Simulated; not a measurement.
# ZrB2/SiC/HfB2: conductance for both polarities, part 6 of 6

Both polarities of the barrier in ZrB2/SiC/HfB2, relaxed and compared. The lower electrode is ZrB2 AlB2(0001), the upper one HfB2 AlB2(0001); the barrier is SiC wurtzite(0001) (whole bilayers). In the first transport cell, after relaxation, the nearest pair of electrode and barrier is Zr–C at 2.22 Å, along the normal, at the lower face and Hf–Si at 2.89 Å, along the normal, at the upper one. All share a net of side 3.09 Å, which strains the lower electrode by -2.8 %, the upper one by -1.9 % and the barrier by +0.0 %, against typed lattice constants near PBE's. The first steps treat the bulk electrodes alone.

PBE DFT, plane waves, PAW files (the session's first sound run).

So far, transmission at the Fermi level (a spin, zone mean): step 5 (T(E) of the junction, polarity C face on the lower electrode, gap between the …) 8.6e-4; step 6 (conductance, polarity C face on the lower electrode, gap between the electrodes …) 0.00167; step 8 (the open system: T(E), polarity Si face on the lower electrode, gap between the …) 5.3e-4; step 9 (conductance on a fine mesh, polarity Si face on the lower electrode, gap …) 6.8e-4.

## (11) The same cell, other settings

This step: PBE DFT, plane waves, PAW files; ballistic transmission by layer matching between semi-infinite leads; changed: output.transmission.leads = null.

System of this step: ZrB2/SiC/HfB2. The cell holds 52 atoms: 8 Zr, 28 B, 4 C, 4 Si and 8 Hf. Its edges and angles: a = 3.090 Å, b = 3.090 Å, c = 77.134 Å, α = 90.0°, β = 90.0°, γ = 120.0°. Regions: left electrode, 22 atoms (8 Zr and 14 B); barrier, 8 atoms (4 C and 4 Si); right electrode, 22 atoms (8 Hf and 14 B). Vacuum lies along c.

This run repeats an earlier one, its twin (the spectrum run, 8 atomic planes between the electrodes, C face on the lower electrode), with one setting changed (output.transmission.leads; files written aside). It is meant to test whether the program finds a usable lead, or takes the one named. Where the input is shown as a difference, that is against the step before, not the twin.

Input file input.yaml:

```yaml
crystal:
  lattice:
    - [3.09, 0.0, 0.0]
    - [-1.545, 2.6760184977, 0.0]
    - [0.0, 0.0, 77.1339725201]
  atoms:
    - { symbol: Zr, position: [0.0, 0.0, 0.0907511926] }
    - { symbol: B, position: [0.33333333, 0.66666667, 0.114048575] }
    - { symbol: B, position: [0.66666667, 0.33333333, 0.114048575] }
    - { symbol: Zr, position: [0.0, 0.0, 0.1373459573] }
    - { symbol: B, position: [0.33333333, 0.66666667, 0.1606433397] }
    - { symbol: B, position: [0.66666667, 0.33333333, 0.1606433397] }
    - { symbol: Zr, position: [0.0, 0.0, 0.183940722] }
    - { symbol: B, position: [0.33333333, 0.66666667, 0.2072381044] }
    - { symbol: B, position: [0.66666667, 0.33333333, 0.2072381044] }
    - { symbol: Zr, position: [0.0, 0.0, 0.2305354867] }
    - { symbol: B, position: [0.33333333, 0.66666667, 0.253832869] }
    - { symbol: B, position: [0.66666667, 0.33333333, 0.253832869] }
    - { symbol: Zr, position: [0.0, 0.0, 0.2771302514] }
    - { symbol: B, position: [0.33333333, 0.66666667, 0.3004276337] }
    - { symbol: B, position: [0.66666667, 0.33333333, 0.3004276337] }
    - { symbol: Zr, position: [0.0, 0.0, 0.3237250161] }
    - { symbol: B, position: [0.33333333, 0.66666667, 0.3470223984] }
    - { symbol: B, position: [0.66666667, 0.33333333, 0.3470223984] }
    - { symbol: Zr, position: [0.0, 0.0, 0.3703197807] }
    - { symbol: B, position: [0.33333333, 0.66666667, 0.3936171631] }
    - { symbol: B, position: [0.66666667, 0.33333333, 0.3936171631] }
    - { symbol: Zr, position: [0.0, 0.0, 0.4168105246] }
    - { symbol: C, position: [0.0, 0.0, 0.445616004] }
    - { symbol: Si, position: [0.33333333, 0.66666667, 0.453281075] }
    - { symbol: C, position: [0.33333333, 0.66666667, 0.4783086207] }
    - { symbol: Si, position: [0.0, 0.0, 0.4863078096] }
    - { symbol: C, position: [0.0, 0.0, 0.5111533129] }
    - { symbol: Si, position: [0.33333333, 0.66666667, 0.519269345] }
    - { symbol: C, position: [0.33333333, 0.66666667, 0.544084682] }
    - { symbol: Si, position: [0.0, 0.0, 0.5525131488] }
    - { symbol: Hf, position: [0.0, 0.0, 0.589951362] }
    - { symbol: B, position: [0.33333333, 0.66666667, 0.6125546599] }
    - { symbol: B, position: [0.66666667, 0.33333333, 0.6125546599] }
    - { symbol: Hf, position: [0.0, 0.0, 0.6353772866] }
    - { symbol: B, position: [0.33333333, 0.66666667, 0.6581999133] }
    - { symbol: B, position: [0.66666667, 0.33333333, 0.6581999133] }
    - { symbol: Hf, position: [0.0, 0.0, 0.6810225401] }
    - { symbol: B, position: [0.33333333, 0.66666667, 0.7038451668] }
    - { symbol: B, position: [0.66666667, 0.33333333, 0.7038451668] }
    - { symbol: Hf, position: [0.0, 0.0, 0.7266677935] }
    - { symbol: B, position: [0.33333333, 0.66666667, 0.7494904202] }
    - { symbol: B, position: [0.66666667, 0.33333333, 0.7494904202] }
    - { symbol: Hf, position: [0.0, 0.0, 0.772313047] }
    - { symbol: B, position: [0.33333333, 0.66666667, 0.7951356737] }
    - { symbol: B, position: [0.66666667, 0.33333333, 0.7951356737] }
    - { symbol: Hf, position: [0.0, 0.0, 0.8179583004] }
    - { symbol: B, position: [0.33333333, 0.66666667, 0.8407809272] }
    - { symbol: B, position: [0.66666667, 0.33333333, 0.8407809272] }
    - { symbol: Hf, position: [0.0, 0.0, 0.8636035539] }
    - { symbol: B, position: [0.33333333, 0.66666667, 0.8864261806] }
    - { symbol: B, position: [0.66666667, 0.33333333, 0.8864261806] }
    - { symbol: Hf, position: [0.0, 0.0, 0.9092488074] }
kpoints:
  mp_grid: { grid: [12, 12, 1] }
scf:
  occupations: { method: fermi_dirac, width: 0.1 }
  max_iter: 150
hamiltonian:
  xc: pbe
output:
  transmission: { kmesh: [12, 12], e_range: [-3, 3], de: 0.1 }
  dos: { projected: true, e_range: [-6, 5], de: 0.05 }
  write_potential: true
  write_density: true
  volumetric_format: npy
```

The run is started by

```sh
> dft run input.yaml --threads 4 --pin off --max-ram 10240MiB --backend cpu --events-out ev --progress --plain --runs-dir out
```

Numbers of over 12 decimals in the logs are rounded to 6 here.

What it wrote:

```text
[...]
Crystal: 52 atoms, lattice volume = 637.813 Å³
Basis set: ecut = 420 eV, 12389 PW (Γ)
Bands: 262, of which v1, the nominal top of the filled ones, is band 210 counted from 1 (209 counted from 0)
Symmetry: 6 space group operations
[...]
k-points: 19 of 144 (time reversal used)
[...]
SCF iter   1: F=—  HF=-167194.285289 eV  |F-HF|=—  |Δ(HF+E_count)|=         —  Δρ=8.53e-3  dr2=1.14e2  ethr=1.77e-3  ⟨swp⟩=7.3  Hψ=22841  notcnv=0  defer=294
[...]
SCF iter  12: F=-167193.731764 eV  HF=-167193.731764 eV  |F-HF|=2.95e-8  |Δ(HF+E_count)|=   2.12e-8  Δρ=1.11e-6  dr2=4.19e-8  ethr=2.38e-11  ⟨swp⟩=20.6  Hψ=20628  notcnv=0
SCF 1 converged in 12 iterations: F = -167193.731764 eV  dr2 = 4.19e-8
[...]
transmission: 356 of 3534 steps passed
transmission: 707 of 3534 steps passed
[...]
transmission: 3534 of 3534 steps passed
[...]
SCF converged after 12 iterations
Free energy (F): -167193.731764 eV
[...]
Internal energy: -167193.437541 eV  (E = F + TS)
E sigma→0 (E₀):  -167193.584652 eV
Entropy (-TS):   -0.294222 eV (-5.658 meV/atom)
Fermi energy:    13.800369 eV
[...]
--- Band table (eV; the first three rows and the last of 19) ---
  k-point 0: bands = [... 206 lower, 14.5179, 14.5179, 14.6014, 14.6595, 14.6953, 14.6953, 14.7043, 14.7043, ... 48 higher]
  k-point 1: bands = [... 206 lower, 14.1925, 14.1976, 14.2643, 14.3650, 14.4265, 14.5605, 14.6768, 14.8540, ... 48 higher]
  k-point 2: bands = [... 206 lower, 13.2373, 13.2528, 13.4930, 13.5376, 13.6579, 14.2267, 14.5251, 14.6387, ... 48 higher]
  k-point 18: bands = [... 206 lower, 13.5023, 13.6784, 13.8847, 13.8847, 13.9402, 13.9808, 13.9808, 14.0464, ... 48 higher]
--- Transmission ---
  basis      : 73 plane waves across, 122 finite elements along
  points     : 19, standing for a mesh of 12 x 12
[...]
channels       : 3.402778e-1 a spin
[...]
slowest decay  : 0.1230 /Å at (0.1667, 0.0833)
[...]
channels       : 3.402778e-1 a spin
[...]
slowest decay  : 0.1042 /Å at (0.2500, 0.1667)
  junction   : crystal 0 to crystal 1, 19.78 to 57.99 Å
    transmission   : 8.621552e-4 a spin
[...]
junction   : crystal 0 to crystal 0, 19.78 to 93.32 Å
    transmission   : 8.127383e-10 a spin
[...]
junction   : crystal 1 to crystal 0, 61.51 to 93.32 Å
    transmission   : 6.958139e-9 a spin
[...]
junction   : crystal 1 to crystal 1, 61.51 to 135.13 Å
    transmission   : 2.512729e-11 a spin
[...]
```

Run time: 7.5 min. Hardware: 4 threads of Arm Neoverse V1, shared host; peak memory 5.5 GiB.

This number moved little. The transmission at the Fermi level, both spins, is 0.00172 against 0.00172 in the twin: no change within 1 %.

Side by side:

| quantity | this run | sound run | difference |
| --- | --- | --- | --- |
| transmission at the Fermi level (a spin, zone mean) | 8.622e-4 | 8.622e-4 | 1.0e-10 |

## (12) Results

| Item | Value |
| --- | --- |
| conductance, C face on the lower electrode | 1.7e12 S/m² |
| conductance, Si face on the lower electrode | 6.3e11 S/m² |

The two polarities differ in conductance by a factor of 2.7, the better conductor being «C face on the lower electrode», a contrast that the error estimates leave in doubt. The polarity here is that of growth: the two cells are two junctions, and whether a field could switch one into the other isn't tested. The distance between the electrodes differs too: it is 13.36 against 12.97 Å. The program's largest error estimate on these conductances is 109 %, from the mesh across the current, in the run that gave 1.7e12 S/m², so that value may be off by a large factor, and what is derived from it shares the doubt. In 2 of these 2 runs a lead's potential steps by more than 25 meV, which the program flags as too much. No spin-orbit coupling, phonons, disorder or image charges enter; the interfaces are ordered, one cell wide and lattice-matched by strain. Semilocal gaps are too small, which can bring a band edge of the barrier nearer to the Fermi level than it is.

[Logs are printed without paths, hosts, clocks, repeated set-up lines and the standing remarks that a program may print on its own settings, such as how far it seeks lower states.]

[Hosts, paths, dates, database ids (printed as entryN), source tags and the programs' standing remarks are cut or masked in the printed files.]
